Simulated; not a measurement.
## Moving the knobs of a GW run on GeS (puckered monolayer (GeS type))

Aim: change settings of a G0W0 run on GeS (puckered monolayer (GeS type)) and see what moves.

Main program and level: unnamed code; G0W0 on LDA, plane waves, PAW.

In doubt: GW ran without a cut-off Coulomb interaction for the vacuum (step 4), so the values of those runs are not to be relied on.

### 1. The structure

The cell holds 4 atoms: 2 Ge and 2 S. Cell: a = 3.970 Å, b = 3.705 Å, c = 28.000 Å, α = 90.0°, β = 90.0°, γ = 90.0°. Vacuum lies along c.

The structure was relaxed with LDA. The runs that relaxed it are not among those shown. The default PAW set here is soft_2. Its files were made with PBE. The Coulomb interaction is cut off across the vacuum.

### 2. The base run: 4×4×1 mesh, 501 empty bands, screening to 66 eV

G0W0 replaces the xc potential by the self-energy, built once from these orbitals. Only a window of levels is corrected, while the sums run over the empty bands that the input names.

The input, input.yaml:

```yaml
crystal:
  lattice:
    - [3.9697421728, 0.0, 0.0]
    - [0.0, 3.7053960299, 0.0]
    - [0.0, 0.0, 28.0]
  atoms:
    - { symbol: Ge, position: [0.0914255249, 0.0, 0.5428873897] }
    - { symbol: S, position: [0.5085744751, 0.5, 0.5407494263] }
    - { symbol: Ge, position: [0.5914255249, 0.5, 0.4571126103] }
    - { symbol: S, position: [0.0085744751, 0.0, 0.4592505737] }
  periodic: [true, true, false]
kpoints:
  mp_grid: { grid: [4, 4, 1] }
hamiltonian:
  xc: lda
scf:
  occupations: { method: fixed }
gw:
  n_empty_bands: 501
  ecut_chi: 66.0
  qp_bands: [v2, c2]
  qp_kpoints: band_edges
  screening: { model: contour_deformation }
```

Command:

```
$ dft run input.yaml --threads 3 --pin off --max-ram 92160MiB --backend cuda --events-out ev --progress --plain --runs-dir out --devices 1 --max-vram 13GiB  # rebuilt from the run's record
```

Numbers of over 12 decimals in the logs are rounded to 6 here.

What it wrote:

```text
GPUs: using 1 of 1 available (devices: 1).
Engine: dft, x86_64-unknown-linux-gnu
Pseudopotentials: kind: paw
Pseudopotential: Ge, paw, valence charge 14, recommended cutoff 420 eV (normal), Ge.paw
Pseudopotential: S, paw, valence charge 6, recommended cutoff 420 eV (normal), S.paw
Functional definition: SPW92
  exchange = slater_x
  correlation = pw_c
device memory: the entry about to start is reckoned to put 1.6 GiB on a device that reports 38.1 GiB free (of which the cap on the GPU budget leaves the run 13.0 GiB)
GPU FFT provider: cuFFT
GPU libraries: cuBLAS 13.8.2, cuFFT 12.4.0, cuSOLVER 12.3.4
Crystal: 4 atoms, lattice volume = 411.865 Å³
Basis set: ecut = 420 eV, 8021 PW (Γ)
Bands: 24, of which v1, the nominal top of the filled ones, is band 20 counted from 1 (19 counted from 0)
Symmetry: 4 space group operations
Space group: Pmn21 (ITA 31), of the structure as read, at distance tolerance 7.4e-5 Å
k-points: 9 of 16 (time reversal used)
Non-local potential: Ge, projectors of the file, l = 0: 2, l = 1: 2, l = 2: 3, l = 3: 1
Non-local potential: S, projectors of the file, l = 0: 2, l = 1: 2, l = 2: 2
PAW form: soft (Blöchl's): semilocal exchange-correlation on the pseudo side does not see the compensation charge
PAW frozen core: Ge, regenerated for the run's functional, and the local potential with it (the file was generated under x = pbe(κ = 0.804, μ = 0.219515), c = pbe(β = 0.066725))
PAW frozen core: S, regenerated for the run's functional, and the local potential with it (the file was generated under x = pbe(κ = 0.804, μ = 0.219515), c = pbe(β = 0.066725))
PAW one-centre angular grid: Ge, 590 points (default); XC on 64 Gauss nodes
PAW one-centre angular grid: S, 110 points (default); XC on 64 Gauss nodes
Initial density: superposition of atomic densities (neutral atoms: chi_scale 0, normalization atom), corrected by the library's trained network
Initial wavefunctions: pseudopotential atomic-orbital guess
GPU buffer pool allocated for 129600 grid points (all kernels)
GPU transforms: local potential and band sums: pruned to the plane-wave sphere, on 27×25×192
Functional: x = slater, c = lda
SCF iter   1: F=—  HF=-10171.294518 eV  |F-HF|=—  |Δ(HF+E_count)|=         —  Δρ=2.98e-3  dr2=7.31e-2  ethr=1.77e-3  ⟨swp⟩=6.3  Hψ=1026  notcnv=0  defer=12
preconditioner: auto → Resta (q_TF=auto, 1.850 Å⁻¹)  ε∞=1.8  [insulator: Δε(μ)=1.949 eV  Ē_g=8.885 eV  n_scr=48 (ndim 8)  ℏωp=8.2 eV  f_vac=0.764  ε∞_Penn≈1.8  vacuum switching on, ρ_ref=5.7e-3 e/Å³]
SCF iter   2: F=—  HF=-10171.273372 eV  |F-HF|=—  |Δ(HF+E_count)|=   2.11e-2  Δρ=1.17e-3  dr2=5.15e-3  ethr=1.83e-4  ⟨swp⟩=3.6  Hψ=472  notcnv=0  defer=18
[...]
E_xc         = -342.498219
  E_vxc        = -304.803395  (∫ρ·V_xc dr)
  E_paw        = -5010.009288  (= ΣΔE_a)
  E_vpaw       = -626.061687  (= ΣTr[D̂ρ^β])
  E_aug_tail   = 0.000589  (compensation charges beyond the density's cutoff)
  E_ewald      = 24224.808209
  E_core_change = 4.123048  (= ΣΔE_core)
  E_smearing   = -0.000000  (= −TS)
  E_closure    = -0.000000  (closes the sum)
  Σ components = -10171.272695   (vs F -10171.272695, Δ=0.00e0)
--- Band table (eV; the first three rows and the last of 9) ---
  k-point 0: bands = [... 16 lower, -8.5704, -6.9992, -6.9628, -5.2862, -3.3017, -2.0482, -0.9187, -0.5475]
  k-point 1: bands = [... 16 lower, -8.0530, -6.9794, -5.7481, -5.6145, -2.9634, -2.5329, -1.8384, -1.1354]
  k-point 2: bands = [... 16 lower, -7.2748, -7.2748, -5.6049, -5.6049, -3.0622, -3.0622, -2.6594, -2.6594]
  k-point 8: bands = [... 16 lower, -9.0537, -9.0537, -6.7774, -6.7774, -1.2495, -1.2495, 0.5831, 0.5831]
--- G₀W₀: contour deformation, 6 samples at zero and on the imaginary axis and 1 off it, 16 q-points, 501 empty bands' worth ---
  eigenvalues of the whole cell's RPA ε∞ on this k-mesh (on a slab, of 1 + 4πα/V) = 1.1653, 3.4046, 3.5953; static W/v taken at q = 0 is 0.498005
  bands read: the sum over 521 bands ends inside a degenerate multiplet in 5 slots, whose members it reads at an even weight; the widest, k=2: bands 521 to 522 (counted from 1) at 1/2 each
  gw.qp_kpoints: band_edges: 6 of 9 stored k-points solved, in 1 pass; an edge of the gap read off the rows below is read off those points alone
    valence top: of the k-points left out ik 7 came nearest to being solved in a further pass, in band 19 (counted from 1, as in the quasiparticle table): it holds the edge there only if its correction is more favourable than any solved in that band by at least 1.202 eV; those differ by 0.193 eV
    conduction bottom: of the k-points left out ik 5 came nearest to being solved in a further pass, in band 21 (counted from 1, as in the quasiparticle table): it holds the edge there only if its correction is more favourable than any solved in that band by at least 1.423 eV; those differ by 0.166 eV
    ik  band        ε_KS         Σx   Σc(E_QP)       V_xc       Z   E_QP_lin       E_QP  E_QP is
     0    19     -6.9628   -17.8021     2.2755   -15.2712  0.7010    -7.2202    -7.2183  root
     0    20     -5.2862   -17.3291     1.5922   -15.5430  0.7163    -5.4811    -5.4800  root
     0    21     -3.3017    -6.2103    -3.1991    -9.9660  0.7534    -2.7355    -2.7451  root
     0    22     -2.0482    -6.7541    -3.9830   -11.3520  0.7425    -1.4205    -1.4333  root
     1    19     -5.7481   -16.3656     1.2042   -15.0064  0.7198    -5.9038    -5.9031  root
     1    20     -5.6145   -16.8324     1.5815   -15.0172  0.7137    -5.8500    -5.8483  root
     1    21     -2.9634    -6.1180    -3.4161   -10.1466  0.7505    -2.3386    -2.3510  root
     1    22     -2.5329    -8.8945    -3.6864   -13.3593  0.7353    -1.7344    -1.7546  root
[...]
6    19     -5.1878   -15.2519     0.5344   -14.6553  0.7289    -5.2500    -5.2499  root
     6    20     -5.1878   -15.2519     0.5344   -14.6553  0.7289    -5.2500    -5.2499  root
     6    21     -2.8270   -10.2064    -3.1513   -14.0715  0.7348    -2.0977    -2.1131  root
     6    22     -2.8270   -10.2064    -3.1513   -14.0715  0.7348    -2.0977    -2.1131  root
[key lines of the parts left out:]
SCF converged after 8 iterations
Free energy (F): -10171.272695 eV
Fermi energy:    -5.187775 eV
```

The job ended after 41 s (1 × NVIDIA H100 80GB HBM3 (shared by 6 runs) with 3 threads of AMD EPYC 7R13 (Zen 3), shared host; peak memory 2.2 GiB; 72 s of CPU time).

This step gave:

```
bands summed                                 : 521
plane waves in the screening matrix          : 533
q-points in the mesh                         : 16
G0W0 gap on the mesh                         : 2.505 eV
k of the valence top                         : -0.5, 0, 0
k of the conduction bottom                   : 0, 0, 0
starting gap on the mesh                     : 1.886 eV
Z at the valence top                         : 0.7289
Z at the conduction bottom                   : 0.7534
least direct G0W0 gap on the computed points : 2.735 eV
```

The gap on the mesh goes from 1.89 eV to 2.50 eV, a correction of +0.62 eV. Between the two edge states, bare exchange in place of the xc potential would open the gap by 4.35 eV, and correlation takes back 3.73 eV.

### 3. Variant: taller cell

The cell differs from the one that the last finished run ended in (c 28.000 → 40.000 Å).

The input, input.yaml:

```yaml
crystal:
  lattice:
    - [3.9697421728, 0.0, 0.0]
    - [0.0, 3.7053960299, 0.0]
    - [0.0, 0.0, 40.0]
  atoms:
    - { symbol: Ge, position: [0.0914255249, 0.0, 0.5300211728] }
    - { symbol: S, position: [0.5085744751, 0.5, 0.5285245984] }
    - { symbol: Ge, position: [0.5914255249, 0.5, 0.4699788272] }
    - { symbol: S, position: [0.0085744751, 0.0, 0.4714754016] }
  periodic: [true, true, false]
kpoints:
  mp_grid: { grid: [4, 4, 1] }
hamiltonian:
  xc: lda
scf:
  occupations: { method: fixed }
gw:
  n_empty_bands: 716
  ecut_chi: 66.0
  qp_bands: [v2, c2]
  qp_kpoints: band_edges
  screening: { model: contour_deformation }
```

What it wrote:

```text
GPUs: using 1 of 1 available (devices: 1).
[...]
GPU FFT provider: cuFFT
GPU libraries: cuBLAS 13.8.2, cuFFT 12.4.0, cuSOLVER 12.3.4
Crystal: 4 atoms, lattice volume = 588.379 Å³
Basis set: ecut = 420 eV, 11493 PW (Γ)
Bands: 24, of which v1, the nominal top of the filled ones, is band 20 counted from 1 (19 counted from 0)
[... 1 set-up line as in the run before ...]
[...]
k-points: 9 of 16 (time reversal used)
[...]
GPU buffer pool allocated for 182250 grid points (all kernels)
[...]
SCF iter   1: F=—  HF=-10171.293695 eV  |F-HF|=—  |Δ(HF+E_count)|=         —  Δρ=2.48e-3  dr2=7.21e-2  ethr=1.77e-3  ⟨swp⟩=6.2  Hψ=1036  notcnv=0  defer=12
[...]
SCF iter   8: F=-10171.272745 eV  HF=-10171.272745 eV  |F-HF|=1.77e-8  |Δ(HF+E_count)|=   2.73e-7  Δρ=8.57e-7  dr2=4.51e-9  ethr=2.50e-10  ⟨swp⟩=11.0  Hψ=850  notcnv=0
SCF 1 converged in 8 iterations: F = -10171.272745 eV  dr2 = 4.51e-9
[...]
NSCF: frozen V_eff on 9 k-points, pencils in batches of 32, up to order 96
[...]
NSCF: frozen V_eff on 9 k-points
G₀W₀ screening: q 1/9
[... further progress lines ...]
SCF converged after 8 iterations
Free energy (F): -10171.272745 eV
[...]
Internal energy: -10171.272745 eV  (E = F + TS)
E sigma→0 (E₀):  -10171.272745 eV
Fermi energy:    -5.187785 eV
[...]
--- Band table (eV; the first three rows and the last of 9) ---
  k-point 0: bands = [... 16 lower, -8.5704, -6.9992, -6.9628, -5.2862, -3.3017, -2.0483, -0.9188, -0.5514]
  k-point 1: bands = [... 16 lower, -8.0530, -6.9794, -5.7481, -5.6145, -2.9634, -2.5330, -1.8385, -1.1354]
  k-point 2: bands = [... 16 lower, -7.2748, -7.2748, -5.6049, -5.6049, -3.0622, -3.0622, -2.6594, -2.6594]
  k-point 8: bands = [... 16 lower, -9.0537, -9.0537, -6.7774, -6.7774, -1.2496, -1.2496, 0.5831, 0.5831]
[...]
0    19     -6.9628   -17.8021     2.2738   -15.2712  0.7010    -7.2220    -7.2200  root
     0    20     -5.2862   -17.3291     1.5904   -15.5431  0.7162    -5.4829    -5.4818  root
     0    21     -3.3017    -6.2104    -3.2006    -9.9661  0.7534    -2.7370    -2.7466  root
     0    22     -2.0483    -6.7541    -3.9848   -11.3521  0.7425    -1.4224    -1.4351  root
     1    19     -5.7481   -16.3656     1.2025   -15.0064  0.7198    -5.9055    -5.9048  root
     1    20     -5.6145   -16.8324     1.5798   -15.0172  0.7137    -5.8517    -5.8500  root
     1    21     -2.9634    -6.1181    -3.4176   -10.1467  0.7504    -2.3401    -2.3525  root
     1    22     -2.5330    -8.8945    -3.6885   -13.3593  0.7353    -1.7366    -1.7566  root
[...]
6    19     -5.1878   -15.2519     0.5330   -14.6553  0.7289    -5.2515    -5.2513  root
     6    20     -5.1878   -15.2519     0.5330   -14.6553  0.7289    -5.2515    -5.2513  root
     6    21     -2.8270   -10.2064    -3.1528   -14.0715  0.7347    -2.0993    -2.1147  root
     6    22     -2.8270   -10.2064    -3.1528   -14.0715  0.7347    -2.0993    -2.1147  root
```

Run time: 51 s. Hardware: 1 × NVIDIA H100 80GB HBM3 (shared by 6 runs) with 3 threads; peak memory 3.2 GiB.

The G0W0 gap on the mesh is 2.505 eV.

Against the base:

| setting | base | variant |
| --- | --- | --- |
| empty bands | 501 | 716 |
| cell height (Å) | 28.0 | 40.0 |

| quantity | variant | base |
| --- | --- | --- |
| starting gap on the mesh | 1.886 | 1.886 |
| G0W0 gap on the mesh | 2.505 | 2.505 |
| least direct G0W0 gap on the computed points | 2.735 | 2.735 |
| Z at the valence top | 0.729 | 0.729 |
| Z at the conduction bottom | 0.753 | 0.753 |

### 4. Variant: repeated sheets, Coulomb interaction not cut

The cell differs from the one that the last finished run ended in (c 40.000 → 18.400 Å).

The input, input.yaml:

```yaml
crystal:
  lattice:
    - [3.9697421728, 0.0, 0.0]
    - [0.0, 3.7053960299, 0.0]
    - [0.0, 0.0, 18.4]
  atoms:
    - { symbol: Ge, position: [0.0914255249, 0.0, 0.5652634191] }
    - { symbol: S, position: [0.5085744751, 0.5, 0.5620099966] }
    - { symbol: Ge, position: [0.5914255249, 0.5, 0.4347365809] }
    - { symbol: S, position: [0.0085744751, 0.0, 0.4379900034] }
  periodic: [true, true, true]
kpoints:
  mp_grid: { grid: [4, 4, 1] }
hamiltonian:
  xc: lda
scf:
  occupations: { method: fixed }
gw:
  n_empty_bands: 329
  ecut_chi: 66.0
  qp_bands: [v2, c2]
  qp_kpoints: band_edges
  screening: { model: contour_deformation }
```

What it wrote:

```text
GPUs: using 1 of 1 available (devices: 1).
[...]
GPU FFT provider: cuFFT
GPU libraries: cuBLAS 13.8.2, cuFFT 12.4.0, cuSOLVER 12.3.4
Crystal: 4 atoms, lattice volume = 270.654 Å³
Basis set: ecut = 420 eV, 5285 PW (Γ)
Bands: 24, of which v1, the nominal top of the filled ones, is band 20 counted from 1 (19 counted from 0)
[... 1 set-up line as in the run before ...]
[...]
k-points: 9 of 16 (time reversal used)
[...]
GPU buffer pool allocated for 84375 grid points (all kernels)
[...]
SCF iter   1: F=—  HF=-10171.293323 eV  |F-HF|=—  |Δ(HF+E_count)|=         —  Δρ=3.60e-3  dr2=7.21e-2  ethr=1.77e-3  ⟨swp⟩=4.6  Hψ=876  notcnv=0  defer=17
[...]
SCF iter   7: F=-10171.272771 eV  HF=-10171.272771 eV  |F-HF|=6.00e-10  |Δ(HF+E_count)|=   1.43e-8  Δρ=2.80e-6  dr2=2.55e-8  ethr=2.50e-10  ⟨swp⟩=6.0  Hψ=856  notcnv=0
SCF 1 converged in 7 iterations: F = -10171.272771 eV  dr2 = 2.55e-8
[...]
G₀W₀ screening: q 1/9
[... further progress lines ...]
SCF converged after 7 iterations
Free energy (F): -10171.272771 eV
[...]
Internal energy: -10171.272771 eV  (E = F + TS)
E sigma→0 (E₀):  -10171.272771 eV
Fermi energy:    -1.477750 eV
[...]
--- Band table (eV; the first three rows and the last of 9) ---
  k-point 0: bands = [... 16 lower, -4.8603, -3.2892, -3.2528, -1.5762, 0.4084, 1.6618, 2.7905, 3.1295]
  k-point 1: bands = [... 16 lower, -4.3429, -3.2693, -2.0381, -1.9045, 0.7466, 1.1771, 1.8716, 2.5746]
  k-point 2: bands = [... 16 lower, -3.5648, -3.5648, -1.8949, -1.8949, 0.6478, 0.6478, 1.0506, 1.0506]
  k-point 8: bands = [... 16 lower, -5.3437, -5.3437, -3.0674, -3.0674, 2.4605, 2.4605, 4.2931, 4.2931]
[...]
0    19     -3.2528   -17.8231     2.3547   -15.2712  0.7013    -3.4511    -3.4500  root
     0    20     -1.5762   -17.3842     1.6873   -15.5430  0.7164    -1.7307    -1.7300  root
     0    21      0.4084    -6.1419    -3.2804    -9.9671  0.7530     0.9620     0.9532  root
     0    22      1.6618    -6.7544    -4.0235   -11.3520  0.7429     2.2463     2.2359  root
     1    19     -2.0381   -16.3976     1.2895   -15.0063  0.7201    -2.1401    -2.1398  root
     1    20     -1.9045   -16.8849     1.6753   -15.0171  0.7138    -2.0981    -2.0970  root
     1    21      0.7466    -6.0488    -3.4965   -10.1473  0.7501     1.3598     1.3485  root
     1    22      1.1771    -8.8915    -3.7270   -13.3592  0.7357     1.9347     1.9178  root
[...]
6    19     -1.4778   -15.3057     0.6312   -14.6553  0.7292    -1.4970    -1.4969  root
     6    20     -1.4778   -15.3057     0.6312   -14.6553  0.7292    -1.4970    -1.4969  root
     6    21      0.8830   -10.1625    -3.2115   -14.0715  0.7350     1.5943     1.5806  root
     6    22      0.8830   -10.1625    -3.2115   -14.0715  0.7350     1.5943     1.5806  root
```

The job ended after 14 s (1 × NVIDIA H100 80GB HBM3 (shared by 6 runs) with 3 threads; peak memory 1.5 GiB).

Against the base:

| setting | base | variant |
| --- | --- | --- |
| empty bands | 501 | 329 |
| cell height (Å) | 28.0 | 18.4 |
| Coulomb cut-off | across the vacuum | none |

| quantity | variant | base |
| --- | --- | --- |
| starting gap on the mesh | 1.886 | 1.886 |
| G0W0 gap on the mesh | 2.450 | 2.505 |
| least direct G0W0 gap on the computed points | 2.683 | 2.735 |
| Z at the valence top | 0.729 | 0.729 |
| Z at the conduction bottom | 0.753 | 0.753 |

### 5. Results

* base: 2.50 eV, 41 s
* taller cell: 2.50 eV, 51 s
* repeated sheets, Coulomb interaction not cut: 2.45 eV, 14 s

In words: Taller cell: the gap moves by +0.00 eV. The variant differs from the base in empty bands and cell height together, so the change can't be laid to one of them. Repeated sheets, Coulomb interaction not cut: the gap moves by −0.05 eV and the time by a factor of 0.33; such settings are too crude to quote. The variant differs from the base in empty bands, cell height and Coulomb cut-off together, so the change can't be laid to one of them. All runs here use a coarse mesh and modest cutoffs; they test settings and are not final values. The mesh in the plane is coarse for a sheet; gap and any exciton binding can still move on denser ones. The many-body steps are scalar-relativistic: spin-orbit coupling is not in them.

[Paths, hosts, dates, memory and timing lines, banners, echoed tables and standing remarks are left out of the program output.]

[Logs are printed without paths, hosts, clocks, repeated set-up lines and the standing remarks that a program may print on its own settings, such as how far it seeks lower states.]

[Runs of the session that timed out or met a known fault of the program may be left out.]

[Cells called generated may have been cut or substituted from an entry of the Crystallography Open Database or the Materials Project.]

[Hosts, paths, dates, database ids (printed as entryN), source tags and the programs' standing remarks are cut or masked in the printed files.]
